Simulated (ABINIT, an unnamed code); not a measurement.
# Calculated records

```json
{"subject": "Tl2Se (Fm-3m): zone-centre phonons", "lattice_ang": [[0.0, 3.785, 3.785], [3.785, 0.0, 3.785], [3.785, 3.785, 0.0]], "atoms": [["Se", 0.0, 0.0, 0.0], ["Tl", 0.25, 0.25, 0.25], ["Tl", 0.75, 0.75, 0.75]], "method": "DFT PBE, scalar-relativistic, plane waves, SG15 norm-conserving pseudopotentials", "program": "ABINIT 10.8.3", "settings_of_one_run": "cutoff 30 Ha, 8×8×8 k-mesh, nonlocal form spherical harmonics, Gaussian occupations, smearing width 0.001 Ha, q point (0, 0, 0), tolvrs 1.00e-10", "notes": "The structure was built from a prototype and need not be the compound’s stable phase. These are harmonic frequencies at zero temperature: anharmonic shifts and linewidths and thermal expansion are left out. Spin-orbit coupling is left out, which can matter for the heavy elements here.", "results": {"space_group_after_relaxation": "Fm-3m", "volume_per_atom": "36.1 Å³", "gap_on_the_k_mesh": "0.147 eV", "highest_optical_zone_centre_mode_no_lo_to_term": "76.8 cm⁻¹", "lowest_optical_zone_centre_mode": "53.0 cm⁻¹", "imaginary_optical_modes_at_the_zone_centre_no_q_mesh_in_this_session": "none"}}
```

Measured cost of this study's runs, whether or not they are used above (PBE, Tl2Se, 3 atoms), on shared hosts:

| program | run | k-mesh | cutoff | hardware | wall time |
| --- | --- | --- | --- | --- | --- |
| unnamed code | SCF | 4×4×4 | 1170.1 eV | 4 threads of Arm Neoverse V2 | 1.3 s |
| unnamed code | cell relaxation | 8×8×8 | 1170.1 eV | 4 threads of Arm Neoverse V2 | 21 s |

Each time is that of one step. Some steps read the files of earlier runs, which need not all be listed here.

[Host names and launcher messages were left out of these logs when they were recorded.]

[Logs are printed without paths, hosts, clocks, repeated set-up lines and the standing remarks that a program may print on its own settings, such as how far it seeks lower states.]

[Hosts, paths, dates, database ids (printed as entryN), source tags and the programs' standing remarks are cut or masked in the printed files.]
